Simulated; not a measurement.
# 1T-ZrSSe bilayer (like faces together) in a perpendicular field

Wanted: the out-of-plane response of the 1T-ZrSSe bilayer (like faces together). A positive field points along +c.

Main program and level: unnamed code; plane-wave DFT, PBE-D3(BJ), built-in PAW, in the first sound run; inputs show where later runs differ.

This is a report of a sequence of runs, with most program output left out.

### 1. Starting point

The cell holds 6 atoms: 2 Se, 2 Zr and 2 S. Cell: a = 3.740 Å, b = 3.740 Å, c = 50.205 Å, α = 90.0°, β = 90.0°, γ = 120.0°. Regions: layer 1: 1T-ZrSSe, 3 atoms (1 Se, 1 Zr and 1 S); layer 2: 1T-ZrSSe, 3 atoms (1 Se, 1 Zr and 1 S). Vacuum lies along c.

### 2. Relaxing the slab

The starting cell is a guess, so the in-plane lattice and the atoms are relaxed first, with the slab cut off from its images along the normal.

Input file input.yaml:

```yaml
crystal:
  lattice:
    - [3.74, 0.0, 0.0]
    - [-1.87, 3.2389350102, 0.0]
    - [0.0, 0.0, 50.2045155578]
  atoms:
    - { symbol: Se, position: [0.6666666667, 0.3333333333, 0.4043460986] }
    - { symbol: Zr, position: [0.0, 0.0, 0.4396951246] }
    - { symbol: S, position: [0.3333333333, 0.6666666667, 0.4701222095] }
    - { symbol: Se, position: [0.0, 0.0, 0.5956539014] }
    - { symbol: Zr, position: [0.3333333333, 0.6666666667, 0.5603048754] }
    - { symbol: S, position: [0.6666666667, 0.3333333333, 0.5298777905] }
  periodic: [true, true, false]
kpoints:
  mp_grid: { grid: [12, 12, 1] }
hamiltonian:
  xc: pbe
  dispersion: d3bj
scf:
  occupations: { method: fermi_dirac, width: 0.05 }
  convergence: { dr2_threshold: 1.0e-09 }
relax:
  f_tol: 0.004
  max_steps: 90
  cell: {}
output:
  write_potential: true
  write_density: true
  volumetric_format: npy
```

Command:

```
$ dft run input.yaml --threads 4 --pin off --max-ram 6144MiB --backend cpu --events-out ev --progress --plain --runs-dir out
```

The job ended after 55 s (4 threads of Intel Xeon 6975P-C (Granite Rapids), shared host; peak memory 1.3 GiB).

Relaxation path:

| step | energy less that of the first step (eV) | largest force component (eV/Å) | volume (Å³) |
| --- | --- | --- | --- |
| 1 | 0.0000 | 1.3899 | 608.16 |
| 2 | -0.3467 | 0.6734 | 598.60 |
| 3 | -0.4466 | 0.0697 | 596.29 |
| 4 | -0.4427 | 0.0794 | 593.71 |
| 5 | -0.4498 | 0.0166 | 594.26 |
| 6 | -0.4500 | 0.0020 | 594.07 |
| 7* | -0.4496 | 0.0020 | 594.07 |

Relaxation steps marked * repeat the geometry before them on a plane-wave basis chosen anew for their cell, so energy and pressure can jump there. Relaxation step 4 was tried and not accepted.

The run keeps the 6 symmetry operations that it works with, so distortions that break them were not tested.

```
cell as run  before  after  change
      a (Å)   3.740  3.696  -1.2 %
      b (Å)   3.740  3.696  -1.2 %
```

The atoms that moved most (Å, along periodic axes as changes of fractional coordinates times the final cell, across vacuum about the mean position):

```
atom     dx     dy      dz  length
 Se4  0.000  0.000  -0.304   0.304
 Se1  0.000  0.000   0.304   0.304
 Zr5  0.000  0.000  -0.179   0.179
 Zr2  0.000  0.000   0.178   0.178
  S3  0.000  0.000   0.049   0.049
  S6  0.000  0.000  -0.048   0.048
```

Final coordinates:

```xyz
6
Lattice="3.6964 0.0000 0.0000 -1.8482 3.2012 0.0000 0.0000 0.0000 50.2045" Properties=species:S:1:pos:R:3
Se    1.8482    1.0671   20.6036
Zr    0.0000    0.0000   22.2529
S     0.0000    2.1341   23.6516
Se    0.0000    0.0000   29.6004
Zr    0.0000    2.1341   27.9512
S     1.8482    1.0671   26.5539
```

Numbers from this step:

```
energy at zero smearing : -21120.5301 eV
```

The lattice constant a goes from 3.740 to 3.696 Å.

### 3. Atoms held, field 0

A sawtooth potential applies the field, turning back in the middle of the vacuum. With the dipole correction the typed value is the field outside the slab. The induced dipole is small, so the SCF threshold is tight.

The cell differs from the one that the last finished run ended in (c 50.205 → 26.997 Å).

Input file input.yaml:

```yaml
crystal:
  lattice:
    - [3.6964157321, 0.0, 0.0]
    - [-1.848207866, 3.2011899269, 0.0]
    - [0.0, 0.0, 26.9968116785]
  atoms:
    - { symbol: Se, position: [0.6666666667, 0.3333333333, 0.3333727] }
    - { symbol: Zr, position: [0.0, 0.0, 0.3944639521] }
    - { symbol: S, position: [0.3333333333, 0.6666666667, 0.4462749796] }
    - { symbol: Se, position: [0.0, 0.0, 0.6666273] }
    - { symbol: Zr, position: [0.3333333333, 0.6666666667, 0.6055384443] }
    - { symbol: S, position: [0.6666666667, 0.3333333333, 0.5537789822] }
kpoints:
  mp_grid: { grid: [12, 12, 1] }
  band_path:
    path: [[0, 0, 0], [0.5, 0, 0], [0.33333333, 0.33333333, 0], [0, 0, 0]]
    npoints: 16
hamiltonian:
  xc: pbe
  dispersion: d3bj
scf:
  occupations: { method: fermi_dirac, width: 0.02585 }
  convergence: { dr2_threshold: 1.0e-10 }
efield:
  axis: 3
  dipole_correction: true
  ramp_position: 0.97
  ramp_width: 0.06
  amplitude: 0
output:
  dos: { projected: true, e_range: [-6, 5] }
  bader: true
  write_potential: true
  write_density: true
  volumetric_format: npy
  elf: true
```

Run time: 20 s. Hardware: 4 threads; peak memory 1 GiB; 79 s of CPU time.

This step gave:

| Item | Value |
| --- | --- |
| dipole along the normal | 9.77e-4 e·Å |
| gap along the path | 0.5627 eV |
| smallest direct gap along the path | 1.200 eV |
| ionisation energy, upper face | 5.764 eV |
| electron affinity, upper face | 5.201 eV |
| gap, the smaller of path and mesh | 0.5627 eV |

Running mean over a fixed 2.7 Å (it still follows the layers) of the planar mean; the ramp of the sawtooth is left out. The electron's electrostatic potential energy less the Fermi level by z:

```csv
z (Å),electron's electrostatic potential energy less the Fermi level (eV)
3.5,5.51
4.0,5.51
4.5,5.51
5.0,5.51
5.5,5.50
6.0,5.47
6.5,5.35
7.0,4.76
7.5,3.46
8.0,1.88
8.5,0.0519
9.0,-2.37
9.5,-5.50
10.0,-7.33
10.5,-8.14
11.0,-8.42
11.5,-7.51
12.0,-4.59
12.5,-1.50
13.0,0.348
13.5,0.913
14.0,0.340
14.5,-1.52
15.0,-4.61
15.5,-7.53
16.0,-8.43
16.5,-8.15
17.0,-7.34
17.5,-5.49
18.0,-2.37
18.5,0.0487
19.0,1.87
19.5,3.45
20.0,4.75
20.5,5.33
21.0,5.46
21.5,5.49
22.0,5.49
22.5,5.49
23.0,5.49
23.5,5.49
```

The density of states has structure finer than the step of the table below, so its rows give means over 0.2 eV, whole bins alone (the curve runs from -6 to 2.27 eV). Peaks (eV: height): -3.79: 20.6, -3.41: 13.8, -3.16: 19.2, -2.75: 12.8, -2.58: 15.1, -1.86: 11.0, 2.19: 13.5.

Density of states against energy, zero at the Fermi level of the run, which the smearing sets inside the gap; means over each step:

```
energy (eV)  density of states (states/eV a cell)
       -5.2                                     0
       -5.0                                 0.635
       -4.8                                  2.91
       -4.6                                  4.21
       -4.4                                  7.22
       -4.2                                  2.14
       -4.0                                  4.45
       -3.8                                  9.93
       -3.6                                  5.17
       -3.4                                  5.52
       -3.2                                  12.4
       -3.0                                  7.83
       -2.8                                  7.83
       -2.6                                  7.27
       -2.4                                  3.84
       -2.2                                  2.91
       -2.0                                  4.27
       -1.8                                  7.87
       -1.6                                  6.91
       -1.4                                  6.78
       -1.2                                  4.79
       -1.0                                  3.13
       -0.8                                  1.77
       -0.6                                 0.795
       -0.4                                 0.351
       -0.2                               0.00646
        0.0                                     0
        0.2                               0.00694
        0.4                                  1.49
        0.6                                  2.90
        0.8                                  3.35
        1.0                                  5.79
        1.2                                  4.54
        1.4                                  2.53
        1.6                                  2.46
        1.8                                  2.99
        2.0                                  4.46
```

Projected DOS per atom over height of the atomic layer and energy from the Fermi level. Layers: Se Zr S S Zr Se from below.

Ten even steps from '0' (0.00 states/eV) to '9' (2.50 states/eV), each cell a mean:
```
171171
040040
050040
070070
030040
000000
000000
000000
301102
613316
814418
412214
412213
446534
469964
424323
435534
125521
123321
000000
000000
000000
```
Columns: height of the atomic layer (Å) from 9 to 18.0 (not evenly spaced); rows upwards: energy from the Fermi level (eV) from -5.96 to 2.23.

The electronic bands at the labelled points (eV, zero at the Fermi level of the run, which the smearing sets inside the gap):

```csv
point,band 31,band 32,band 33,band 34,band 35,band 36,band 37,band 38
Γ,-0.34,-0.34,-0.27,-0.27,0.93,0.93,0.95,0.95
halfway,-1.25,-1.23,-1.18,-1.06,0.67,0.72,2.08,2.13
M,-1.88,-1.72,-1.37,-1.28,0.29,0.34,2.59,2.61
halfway,-2.34,-2.25,-1.86,-1.85,1.05,1.07,2.48,2.50
K,-2.37,-2.35,-2.29,-2.12,1.71,1.72,2.18,2.18
halfway,-1.89,-1.87,-1.19,-1.14,1.18,1.28,1.59,1.76
Γ,-0.34,-0.34,-0.27,-0.27,0.93,0.93,0.95,0.95
```

Valence density in the ca plane at fractional y = 0.000, with atoms of Zr and Se within 0.2 Å of it. It is the smooth field of the valence electrons, not physical close to the nuclei.

Values in units of 1e0 e/Å³, 6 rows by 16 columns, each cell a mean:
```
0.0 0.0 0.0 0.0 0.0 0.0 0.0 0.2 2.4 2.1 0.1 0.0 0.0 0.1 0.1 1.5
0.0 0.0 0.0 0.0 0.0 0.0 0.1 0.2 0.5 0.4 0.2 0.0 0.1 0.2 0.2 0.4
0.0 0.0 0.0 0.0 0.0 0.0 0.2 0.4 0.2 0.2 0.3 0.1 0.2 0.4 0.3 0.2
0.0 0.0 0.0 0.0 0.0 0.0 0.1 0.3 0.2 0.2 0.3 0.1 0.2 0.4 0.3 0.2
0.0 0.0 0.0 0.0 0.0 0.0 0.1 0.2 1.0 0.8 0.1 0.0 0.1 0.1 0.1 0.5
0.0 0.0 0.0 0.0 0.0 0.0 0.0 0.1 2.8 2.5 0.1 0.0 0.0 0.0 0.1 2.4
```
Columns run along c (16.0 Å, from fractional 0.07 to 0.66 of the cell), rows up along a (3.7 Å). Atoms in or near the plane, at fractional coordinates: Zr at (0.39, 0.00).

Electrostatic potential energy in the ca plane at fractional y = 0.000, with atoms of Zr and Se within 0.2 Å of it. With pseudopotentials it is smooth inside the atoms' cores, unlike the true potential.

Values in eV, 6 rows by 16 columns, each cell a mean:
```
  6   6   6   6   6   4 -12 -35 -15   4   6   5   3   1 -14 -12
  6   6   6   6   6   3  -2 -14  -3   4   6   4   0  -2  -5  -2
  6   6   6   6   5   0   0   1   0   2   5   1  -4  -7   2   5
  6   6   6   6   6   1   0  -1   0   3   5   2  -3  -6   1   4
  6   6   6   6   6   4  -4 -23  -6   4   6   4   2   0 -10  -6
  6   6   6   6   6   4 -14 -35 -18   4   6   5   4   0 -12 -11
```
Columns run along c (16.0 Å, from fractional 0.12 to 0.72 of the cell; values clipped at the 3rd and 97th percentile), rows up along a (3.7 Å). Atoms in or near the plane, at fractional coordinates: Zr at (0.39, 0.00), Se at (0.67, 0.00).

ELF in the ca plane at fractional y = 0.000, with atoms of Zr and Se within 0.2 Å of it. It is the smooth field of the valence electrons, not physical close to the nuclei.

Ten even steps from '0' (0.00) to '9' (0.86), each cell a mean:
```
00000000000000011168578300000000000147873489
00000000000001233237885122100011221125888899
00000000000023567522332466410035653112688888
00000000000246788752124788620168874111246543
00000000001357888874237898730279984211012110
00000000001257888863126898720269984211123321
00000000000135677742113677510147863111478876
00000000000012355324663244300023442114788999
00000000000000121158887211000000111136886799
00000000000000000167249300000000000147862389
```
Columns run along c (16.0 Å, from fractional 0.12 to 0.72 of the cell), rows up along a (3.7 Å). Atoms in or near the plane, at fractional coordinates: Zr at (0.39, 0.00), Se at (0.67, 0.00).

The gap is 0.56 eV, with the valence edge 5.76 eV and the conduction edge 5.20 eV under the upper vacuum level.

### 4. Atoms held, field 0.1 V/Å

input.yaml, as its differences from that of step 3:

```diff
@@ -28,6 +28,4 @@
   ramp_width: 0.06
-  amplitude: 0
+  amplitude: 0.1
 output:
-  dos: { projected: true, e_range: [-6, 5] }
-  bader: true
   write_potential: true
@@ -35,2 +33 @@
   volumetric_format: npy
-  elf: true
```

Run time: 7.8 s. Hardware: 4 threads; peak memory 0.92 GiB.

The dipole is 0.0666 e·Å, and the gap 0.512 eV.

### 5. Atoms held, field -0.1 V/Å

input.yaml, as its differences from that of step 4:

```diff
@@ -28,3 +28,3 @@
   ramp_width: 0.06
-  amplitude: 0.1
+  amplitude: -0.1
 output:
```

It took 8.4 s on 4 threads; peak memory 0.93 GiB; 32 s of CPU time.

The dipole is -0.0647 e·Å, and the gap 0.491 eV.

### 6. Atoms held, field 0.5 V/Å

input.yaml, as its differences from that of step 5:

```diff
@@ -28,3 +28,3 @@
   ramp_width: 0.06
-  amplitude: -0.1
+  amplitude: 0.5
 output:
```

Elapsed: 9.2 s, on 4 threads; peak memory 0.94 GiB; 35 s of CPU time.

The dipole is 0.332 e·Å, and the gap 0.146 eV.

### 7. Atoms held, field -0.3 V/Å

input.yaml, as its differences from that of step 6:

```diff
@@ -28,4 +28,6 @@
   ramp_width: 0.06
-  amplitude: 0.5
+  amplitude: -0.3
 output:
+  dos: { projected: true, e_range: [-6, 5] }
+  bader: true
   write_potential: true
@@ -33 +35,2 @@
   volumetric_format: npy
+  elf: true
```

Elapsed: 21 s, on 4 threads; peak memory 1 GiB; 80 s of CPU time.

The dipole is -0.196 e·Å, and the gap 0.294 eV.

### 8. Response, atoms held

This step: plane-wave DFT, PBE-D3(BJ), built-in PAW; response to a field along the normal, atoms held.

The dipoles give the slope, and the difference of two potentials shows where the field is screened.

This step gave:

```
equivalent conductor thickness p/(ε₀AE) : 10.04 Å
distance between the outer atoms        : 8.997 Å
```

Dipole of the cell against applied field:

```csv
applied field (V/Å),dipole of the cell (e·Å)
-0.300,-0.196
-0.100,-0.0647
0.000,9.8e-4
0.100,0.0666
0.500,0.332
```

Local field over the applied field, running mean. From the potentials at -0.1 and 0.1 V/Å; running mean over 2.5 Å. Local field over applied field against z:

z (Å), local field over applied field and a bar:
```
      4.5      0.999 ##############################
      5.0      0.996 ##############################
      5.5      0.989 ##############################
      6.0      0.969 #############################
      6.5      0.917 ###########################
      7.0      0.810 ########################
      7.5      0.650 ###################
      8.0      0.472 #############
      8.5      0.297 ########
      9.0      0.153 ###
      9.5      0.077 #
     10.0      0.052 
     10.5      0.047 
     11.0      0.058 
     11.5      0.090 #
     12.0      0.155 ###
     12.5      0.243 ######
     13.0      0.313 ########
     13.5      0.336 #########
     14.0      0.315 ########
     14.5      0.244 ######
     15.0      0.156 ###
     15.5      0.092 #
     16.0      0.059 
     16.5      0.047 
     17.0      0.053 
     17.5      0.078 #
     18.0      0.154 ###
     18.5      0.298 ########
     19.0      0.473 #############
     19.5      0.651 ###################
     20.0      0.811 ########################
     20.5      0.917 ###########################
     21.0      0.969 #############################
     21.5      0.989 ##############################
     22.0      0.996 ##############################
     22.5      0.999 ##############################
```

The induced electron density oscillates, so the rows of the table below give means over windows of 3.09 Å about each position, cut where the curve ends. Its maxima inside the range that stand out by 2 % of the span (Å: e/Å³ per V/Å): 8.0: 0.00370, 11.1: 3.6e-4, 14.2: 0.00268, 16.9: 9.0e-4. Its minima: 10.1: -8.7e-4, 12.8: -0.00276, 15.9: -4.7e-4, 19.0: -0.00370.

Electrons, planar mean, per unit field. Induced electron density against z; means over each step:

| z (Å) | induced electron density (e/Å³ per V/Å) |
| --- | --- |
| 5.62 | 2.4e-4 |
| 8.71 | 0.00144 |
| 11.80 | -8.1e-4 |
| 14.89 | 7.6e-4 |
| 17.98 | -0.00121 |
| 21.07 | -4.3e-4 |

The smaller of the gaps on the path and on the k-mesh, counted as 0 under 0.03 eV. Table of gap by applied field:

```csv
applied field (V/Å),gap (eV)
-0.300,0.294
-0.100,0.491
0.000,0.563
0.100,0.512
0.500,0.146
```

By hand: between -0.1 and 0.1 V/Å the dipole changes by 0.1313 e·Å, a slope of 0.6565 e·Å²/V. A perfect conductor of thickness t has p = ε₀AEt, so t = 180.95 × 0.6565 / 11.833 = 10.04 Å (e/ε₀ = 180.95 V·Å, A in Å²).

The induced dipole is that of a conductor 10.04 Å thick.

### 9. With spin-orbit coupling

This step: plane-wave DFT, PBE, fully relativistic PAW with spin-orbit coupling.

Heavy atoms split their bands by spin-orbit coupling, so this run uses fully relativistic files and two-component states.

input.yaml, as its differences from that of step 7:

```diff
@@ -14,11 +14,12 @@
   mp_grid: { grid: [12, 12, 1] }
-  band_path:
-    path: [[0, 0, 0], [0.5, 0, 0], [0.33333333, 0.33333333, 0], [0, 0, 0]]
-    npoints: 16
+  band_path: { path: [[0, 0, 0], [0.12, 0, 0]], npoints: 24 }
 hamiltonian:
   xc: pbe
-  dispersion: d3bj
+  pseudopotentials: { kind: paw_fr }
+magnetization:
+  noncollinear: true
+  spin_orbit: true
 scf:
   occupations: { method: fermi_dirac, width: 0.02585 }
-  convergence: { dr2_threshold: 1.0e-10 }
+  convergence: { dr2_threshold: 1.0e-09 }
 efield:
@@ -28,6 +29,4 @@
   ramp_width: 0.06
-  amplitude: -0.3
+  amplitude: 0
 output:
-  dos: { projected: true, e_range: [-6, 5] }
-  bader: true
   write_potential: true
@@ -35,2 +34 @@
   volumetric_format: npy
-  elf: true
```

Run time: 45 s. Hardware: 4 threads; peak memory 2.8 GiB.

Numbers from this step:

```yaml
dipole_along_the_normal: 9.77e-4 e·Å
gap_along_the_path: 1.083 eV
smallest_direct_gap_along_the_path: 1.083 eV
gap_the_smaller_of_path_and_mesh: 0.4491 eV
```

The electronic bands at the labelled points (eV, zero at the Fermi level of the run, which the smearing sets inside the gap):

```
  point  band 65  band 66  band 67  band 68  band 69  band 70  band 71  band 72
      Γ    -0.28    -0.28    -0.21    -0.21     0.88     0.88     0.88     0.88
halfway    -0.48    -0.48    -0.41    -0.41     0.93     0.93     0.97     0.97
    end    -0.78    -0.78    -0.69    -0.69     0.92     0.92     0.97     0.97
```

The gap is 0.45 eV. The band edges sampled here don't span that gap, so no ionisation energy or affinity is read off.

(Part 1 of 2 ends here.)

[Logs are printed without paths, hosts, clocks, repeated set-up lines and the standing remarks that a program may print on its own settings, such as how far it seeks lower states.]

[Hosts, paths, dates, database ids (printed as entryN), source tags and the programs' standing remarks are cut or masked in the printed files.]

[Maps of the electrostatic potential energy from the program leave out the sawtooth potential of an applied field or a dipole correction, so their vacuum need not be flat; planar profiles and work functions include it.]

[The density of states shown here was stored with 400 of the rows of the run's finer table, so its peaks can read low, often by over a quarter, or be missed, and its means over a window can be off by a tenth or more.]
